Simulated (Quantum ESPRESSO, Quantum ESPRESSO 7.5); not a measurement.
**2H-MoSSe, 1 layer, stepped through biaxial strain**

What law, if any, do the results for 2H-MoSSe, 1 layer follow against biaxial strain?

Method: plane-wave DFT, PBE, GBRV ultrasoft pseudopotentials, in Quantum ESPRESSO 7.5.

## (1) Set-up

The cell holds 3 atoms: 1 Se, 1 Mo and 1 S. Cell: a = 3.250 Å, b = 3.250 Å, c = 18.393 Å, α = 90.0°, β = 90.0°, γ = 120.0°. It derives from MoSSe. Vacuum lies along c.

Set-up: Cell and atoms are first relaxed; each strained cell is then held and the atoms relax in it. A periodic run with 15 Å of vacuum in the starting cell and a dipole correction gives the vacuum levels, and bands follow along a path.

Members -2, -1, 0, 1 and 2 took the same steps and show in the table alone.

This sheet is a model structure: its symmetry is held, and its stability is not tested here.

## (2) Variable-cell relaxation of the reference

What the set-up leaves free in this member is relaxed.

ref.relax.in

```
&control
  prefix = 'ref.relax'
  outdir = './out'
  pseudo_dir = './pseudo'
  nstep = 80
  forc_conv_thr = 0.0004
  calculation = 'vc-relax'
  etot_conv_thr = 1e-06
/
&system
  ibrav = 0
  nat = 3
  ntyp = 3
  ecutwfc = 50
  ecutrho = 250
  occupations = 'smearing'
  smearing = 'fd'
  degauss = 0.004
/
&electrons
  conv_thr = 1e-09
  mixing_beta = 0.4
  electron_maxstep = 120
  mixing_mode = 'plain'
/
&ions
/
&cell
  cell_dofree = '2Dxy'
  press_conv_thr = 0.3
/
ATOMIC_SPECIES
  Se  78.9710  se_pbe_v1.uspp.F.UPF
  Mo  95.9500  mo_pbe_v1.uspp.F.UPF
  S   32.0600  s_pbe_v1.4.uspp.F.UPF
CELL_PARAMETERS angstrom
  3.25000000000000 0.00000000000000 0.00000000000000
  -1.62500000000000 2.81458256229943 0.00000000000000
  0.00000000000000 0.00000000000000 18.39307137824131
ATOMIC_POSITIONS crystal
  Se  0.333333333300 0.666666666700 0.407762240779
  Mo  0.000000000000 0.000000000000 0.506083256828
  S   0.333333333300 0.666666666700 0.592237759221
K_POINTS automatic
  12 12 1 0 0 0
```

Run with:

```
OMP_NUM_THREADS=1 mpirun -n 4 pw.x -nk 4 -in ref.relax.in > ref.relax.out
```

Log:

```text
Program PWSCF v.7.5 starts
[citation notice left out]

     Parallel version (MPI & OpenMP), running on       4 processor cores
     Number of MPI processes:                 4
     Threads/MPI process:                     1

     MPI processes distributed on     1 nodes
[...]
Current dimensions of program PWSCF are:
     Max number of different atomic species (ntypx) = 10
     Max number of k-points (npk) =  40000
     Max angular momentum in pseudopotentials (lmaxx) =  4
     Message from routine setup:
     using ibrav=0 with symmetry is DISCOURAGED, use correct ibrav instead

     K-points division:     npool     =       4
     Subspace diagonalization in iterative solution of the eigenvalue problem:
     a serial algorithm will be used

     G-vector sticks info
     --------------------
     sticks:   dense  smooth     PW     G-vecs:    dense   smooth      PW
     Sum         649     511    163                75955    54175    8971

     Using Slab Decomposition

     bravais-lattice index     =            0
     lattice parameter (alat)  =       6.1416  a.u.
     unit-cell volume          =    1135.3982 (a.u.)^3
     number of atoms/cell      =            3
     number of atomic types    =            3
     number of electrons       =        26.00
     number of Kohn-Sham states=           17
     kinetic-energy cutoff     =      50.0000  Ry
     charge density cutoff     =     250.0000  Ry
     scf convergence threshold =      1.0E-09
     mixing beta               =       0.4000
     number of iterations used =            8  plain     mixing
     energy convergence thresh.=      1.0E-06
     force convergence thresh. =      4.0E-04
     press convergence thresh. =      3.0E-01
     Exchange-correlation=  SLA  PW   PBX  PBC
                           (   1   4   3   4   0   0   0)
     nstep                     =           80

     celldm(1)=   6.141610  celldm(2)=   0.000000  celldm(3)=   0.000000
     celldm(4)=   0.000000  celldm(5)=   0.000000  celldm(6)=   0.000000

     crystal axes: (cart. coord. in units of alat)
               a(1) = (   1.000000   0.000000   0.000000 )
               a(2) = (  -0.500000   0.866025   0.000000 )
               a(3) = (   0.000000   0.000000   5.659407 )

     reciprocal axes: (cart. coord. in units 2 pi/alat)
               b(1) = (  1.000000  0.577350 -0.000000 )
               b(2) = (  0.000000  1.154701  0.000000 )
               b(3) = (  0.000000 -0.000000  0.176697 )

     PseudoPot. # 1 for Se read from file:
     ./pseudo/se_pbe_v1.uspp.F.UPF
     Pseudo is Ultrasoft + core correction, Zval =  6.0
     Generated by new atomic code, or converted to UPF format
     Using radial grid of  877 points,  6 beta functions with:
                l(1) =   0
                l(2) =   0
                l(3) =   1
                l(4) =   1
                l(5) =   2
                l(6) =   2
     Q(r) pseudized with  8 coefficients,  rinner =    1.300   1.300   1.300
                                                       1.300   1.300

     PseudoPot. # 2 for Mo read from file:
     ./pseudo/mo_pbe_v1.uspp.F.UPF
     Pseudo is Ultrasoft + core correction, Zval = 14.0
     Generated by new atomic code, or converted to UPF format
     Using radial grid of  889 points,  6 beta functions with:
                l(1) =   0
                l(2) =   0
                l(3) =   1
                l(4) =   1
                l(5) =   2
                l(6) =   2
     Q(r) pseudized with  6 coefficients,  rinner =    1.000   1.000   1.000
                                                       1.000   1.000

     PseudoPot. # 3 for S  read from file:
     ./pseudo/s_pbe_v1.4.uspp.F.UPF
     Pseudo is Ultrasoft + core correction, Zval =  6.0
     Generated by new atomic code, or converted to UPF format
     Using radial grid of  907 points,  6 beta functions with:
                l(1) =   0
                l(2) =   0
                l(3) =   1
                l(4) =   1
                l(5) =   2
                l(6) =   2
     Q(r) pseudized with  8 coefficients,  rinner =    1.300   1.300   1.300
                                                       1.300   1.300

     atomic species   valence    mass     pseudopotential
     Se                6.00    78.97100     Se( 1.00)
     Mo               14.00    95.95000     Mo( 1.00)
     S                 6.00    32.06000     S ( 1.00)

      6 Sym. Ops. (no inversion) found

   Cartesian axes

     site n.     atom                  positions (alat units)
         1        Se     tau(   1) = (  -0.0000000   0.5773503   2.3076923  )
         2        Mo     tau(   2) = (   0.0000000   0.0000000   2.8641309  )
         3        S      tau(   3) = (  -0.0000000   0.5773503   3.3517143  )

     number of k points=    19  Fermi-Dirac smearing, width (Ry)=  0.0040
                       cart. coord. in units 2pi/alat
        k(    1) = (   0.0000000   0.0000000   0.0000000), wk =   0.0138889
        k(    2) = (   0.0000000   0.0962250   0.0000000), wk =   0.0833333
        k(    3) = (   0.0000000   0.1924501   0.0000000), wk =   0.0833333
        k(    4) = (   0.0000000   0.2886751   0.0000000), wk =   0.0833333
        k(    5) = (   0.0000000   0.3849002   0.0000000), wk =   0.0833333
        k(    6) = (   0.0000000   0.4811252   0.0000000), wk =   0.0833333
        k(    7) = (   0.0000000  -0.5773503   0.0000000), wk =   0.0416667
        k(    8) = (   0.0833333   0.1443376   0.0000000), wk =   0.0833333
        k(    9) = (   0.0833333   0.2405626   0.0000000), wk =   0.1666667
        k(   10) = (   0.0833333   0.3367877   0.0000000), wk =   0.1666667
[...]
k(   19) = (   0.3333333   0.5773503   0.0000000), wk =   0.0277778

     Dense  grid:    75955 G-vectors     FFT dimensions: (  32,  32, 180)

     Smooth grid:    54175 G-vectors     FFT dimensions: (  27,  27, 160)

     Estimated max dynamical RAM per process >     131.13 MB

     Estimated total dynamical RAM >     468.91 MB

     Initial potential from superposition of free atoms

     starting charge      25.9988, renormalised to      26.0000

     negative rho (up, down):  2.249E-03 0.000E+00
     Starting wfcs are   21 randomized atomic wfcs

     total cpu time spent up to now is        1.5 secs

     per-process dynamical memory:    68.4 Mb

     Self-consistent Calculation

     iteration #  1     ecut=    50.00 Ry     beta= 0.40
     Davidson diagonalization with overlap
     ethr =  1.00E-02,  avg # of iterations =  2.0

     Threshold (ethr) on eigenvalues was too large:
[...]
atom    3 type  3   force =    -0.00000000   -0.00000000   -0.02919525

     Total force =     0.047206     Total SCF correction =     0.000027

     Computing stress (Cartesian axis) and pressure

     negative rho (up, down):  2.290E-03 0.000E+00
          total   stress  (Ry/bohr**3)                   (kbar)     P=      -13.91
  -0.00004928  -0.00000000   0.00000000           -7.25       -0.00        0.00
   0.00000000  -0.00004928   0.00000000            0.00       -7.25        0.00
  -0.00000000  -0.00000000  -0.00018507           -0.00       -0.00      -27.22

     Energy error            =      4.4E-03 Ry
     Gradient error          =      3.6E-02 Ry/Bohr
     Cell gradient error     =      7.2E+00 kbar

     number of scf cycles    =   2
     number of bfgs steps    =   1

     enthalpy           old  =    -207.2042559539 Ry
     enthalpy           new  =    -207.2086986079 Ry

     CASE: enthalpy          _new < enthalpy          _old

     new trust radius        =       0.0611414828 bohr
     new conv_thr            =       0.0000000009 Ry

     new unit-cell volume =   1125.75371 a.u.^3 (   166.81949 Ang^3 )
     density =      2.06031 g/cm^3

CELL_PARAMETERS (angstrom)
   3.236167174   0.000000000   0.000000000
  -1.618083587   2.802602983   0.000000000
   0.000000000   0.000000000  18.393071378

ATOMIC_POSITIONS (crystal)
Se               0.3333333333        0.6666666667        0.4111204632
Mo               0.0000000000        0.0000000000        0.5052579585
S                0.3333333333        0.6666666667        0.5897048352

[...]
NEW-OLD atomic charge density approx. for the potential
     New effective cutoffs (rho, wfc):  251.83   50.40

     negative rho (up, down):  2.277E-03 0.000E+00

     total cpu time spent up to now is       32.9 secs

     per-process dynamical memory:    72.6 Mb

     Self-consistent Calculation

     iteration #  1     ecut=    50.00 Ry     beta= 0.40
     Davidson diagonalization with overlap
     ethr =  1.00E-06,  avg # of iterations =  8.4

     negative rho (up, down):  2.271E-03 0.000E+00

     total cpu time spent up to now is       35.1 secs

     total energy              =    -207.21129083 Ry
     estimated scf accuracy    <       0.00053032 Ry

[...]
iteration #  9     ecut=    50.00 Ry     beta= 0.40
[...]
negative rho (up, down):  2.258E-03 0.000E+00

[...]
End of self-consistent calculation

[...]
the Fermi energy is     0.6177 ev

!    total energy              =    -207.21148973 Ry
     estimated scf accuracy    <          1.5E-10 Ry
     smearing contrib. (-TS)   =      -0.00000000 Ry
     internal energy E=F+TS    =    -207.21148973 Ry

     The total energy is F=E-TS. E is the sum of the following terms:
     one-electron contribution =    -933.38418564 Ry
     hartree contribution      =     467.94724294 Ry
     xc contribution           =     -57.51523610 Ry
     ewald contribution        =     315.74068907 Ry

     convergence has been achieved in   9 iterations

     negative rho (up, down):  2.258E-03 0.000E+00

     Forces acting on atoms (cartesian axes, Ry/au):

     atom    1 type  1   force =     0.00000000   -0.00000000    0.01396271
     atom    2 type  2   force =     0.00000000    0.00000000    0.00039558
     atom    3 type  3   force =     0.00000000    0.00000000   -0.01435829

     Total force =     0.020032     Total SCF correction =     0.000006

     Computing stress (Cartesian axis) and pressure

     negative rho (up, down):  2.258E-03 0.000E+00
          total   stress  (Ry/bohr**3)                   (kbar)     P=       -4.19
  -0.00000338   0.00000000   0.00000000           -0.50        0.00        0.00
  -0.00000000  -0.00000338  -0.00000000           -0.00       -0.50       -0.00
   0.00000000   0.00000000  -0.00007860            0.00        0.00      -11.56

     Energy error            =      2.8E-03 Ry
     Gradient error          =      1.4E-02 Ry/Bohr
     Cell gradient error     =      5.0E-01 kbar

     number of scf cycles    =   3
     number of bfgs steps    =   2

     enthalpy           old  =    -207.2086986079 Ry
     enthalpy           new  =    -207.2114897308 Ry

     CASE: enthalpy          _new < enthalpy          _old

     new trust radius        =       0.0405658793 bohr
     new conv_thr            =       0.0000000004 Ry

     new unit-cell volume =   1124.07282 a.u.^3 (   166.57041 Ang^3 )
     density =      2.06339 g/cm^3

CELL_PARAMETERS (angstrom)
   3.233750277   0.000000000   0.000000000
  -1.616875138   2.800509889   0.000000000
   0.000000000   0.000000000  18.393071378

ATOMIC_POSITIONS (crystal)
Se               0.3333333333        0.6666666667        0.4122875624
Mo               0.0000000000        0.0000000000        0.5051702317
S                0.3333333333        0.6666666667        0.5886254628

[...]
NEW-OLD atomic charge density approx. for the potential
     New effective cutoffs (rho, wfc):  252.20   50.48

     negative rho (up, down):  2.264E-03 0.000E+00

     total cpu time spent up to now is       46.5 secs

     per-process dynamical memory:    72.6 Mb

[...]
!    total energy              =    -207.21203265 Ry
[...]
Total force =     0.002473     Total SCF correction =     0.000041
[...]
number of bfgs steps    =   3
[...]
new trust radius        =       0.0043210561 bohr
[...]
!    total energy              =    -207.21207231 Ry
[...]
Total force =     0.000916     Total SCF correction =     0.000015
[...]
number of bfgs steps    =   4
[...]
new trust radius        =       0.0047531618 bohr
[...]
!    total energy              =    -207.21210698 Ry
[...]
Total force =     0.000792     Total SCF correction =     0.000006
[...]
number of bfgs steps    =   5
[...]
new trust radius        =       0.0071297426 bohr
[...]
!    total energy              =    -207.21214689 Ry
[...]
Total force =     0.000943     Total SCF correction =     0.000008
[...]
number of bfgs steps    =   6
[...]
new trust radius        =       0.0106946139 bohr
[...]
!    total energy              =    -207.21218059 Ry
[...]
Total force =     0.000741     Total SCF correction =     0.000007
[...]
number of bfgs steps    =   7
[...]
new trust radius        =       0.0058826030 bohr
[...]
!    total energy              =    -207.21218571 Ry
[...]
Total force =     0.000264     Total SCF correction =     0.000006
[...]
number of bfgs steps    =   8
[...]
new trust radius        =       0.0001621939 bohr
[...]
!    total energy              =    -207.21218575 Ry
[...]
Total force =     0.000099     Total SCF correction =     0.000015
[...]
Self-consistent Calculation

     iteration #  1     ecut=    50.00 Ry     beta= 0.40
     Davidson diagonalization with overlap
     ethr =  1.00E-06,  avg # of iterations = 13.4

     negative rho (up, down):  2.371E-03 0.000E+00

     total cpu time spent up to now is      135.1 secs

     total energy              =    -207.14713956 Ry
     estimated scf accuracy    <       0.19368484 Ry

[...]
iteration # 12     ecut=    50.00 Ry     beta= 0.40
[...]
negative rho (up, down):  2.353E-03 0.000E+00

[...]
total energy              =    -207.21218551 Ry
[key lines of the parts left out:]
the Fermi energy is     0.5525 ev
convergence has been achieved in   6 iterations
```

Wall time 2.6 min (4 MPI ranks of Arm Neoverse V2, shared host); peak memory 0.62 GiB.

Step by step:

```csv
step,energy less that of the first step (eV),largest force (eV/Å),volume (Å³)
1,0.0000,1.4291,168.25
2,-0.0604,0.9356,167.51
3,-0.0984,0.3692,166.82
4,-0.1058,0.0514,166.57
5,-0.1063,0.0192,166.79
6,-0.1068,0.0165,167.02
7,-0.1074,0.0183,167.38
8,-0.1078,0.0146,167.91
9,-0.1079,0.0055,168.20
10,-0.1079,0.0021,168.21
11,-0.1079,0.0020,168.21
```

```csv
cell as run,before,after,change
a (Å),3.250,3.250,-0.0 %
b (Å),3.250,3.250,-0.0 %
```

The atoms that moved most (Å, along periodic axes as changes of fractional coordinates times the final cell, across vacuum about the mean position):

```csv
atom,dx,dy,dz,length
Se1,0.000,0.000,0.088,0.088
S3,0.000,0.000,-0.073,0.073
Mo2,0.000,0.000,-0.016,0.016
```

The relaxed structure:

```cif
data_structure
_symmetry_space_group_name_H-M 'P 1'
_symmetry_Int_Tables_number 1
_cell_length_a 3.2496
_cell_length_b 3.2496
_cell_length_c 18.3931
_cell_angle_alpha 90.000
_cell_angle_beta 90.000
_cell_angle_gamma 120.000
_cell_volume 168.21
loop_
_atom_site_label
_atom_site_type_symbol
_atom_site_fract_x
_atom_site_fract_y
_atom_site_fract_z
_atom_site_occupancy
Se1 Se 0.33333 0.66667 0.41257 1
Mo2 Mo 0.00000 0.00000 0.50523 1
S3 S 0.33333 0.66667 0.58828 1
```

 The last row is no step: it is a fresh SCF in the final cell with a new plane-wave basis, +0 meV from the row before.

Numbers from this step:

```
free energy  : -2819.2654 eV
Fermi energy : 0.5525 eV
```

(Continued in part 2 of 7.)

[Logs are printed without paths, hosts, clocks, repeated set-up lines and the standing remarks that a program may print on its own settings, such as how far it seeks lower states.]

[Hosts, paths, dates, database ids (printed as entryN), source tags and the programs' standing remarks are cut or masked in the printed files.]

[Maps of the electrostatic potential energy from the unnamed code leave out the sawtooth potential of an applied field or a dipole correction, so their vacuum need not be flat; planar profiles and work functions include it.]
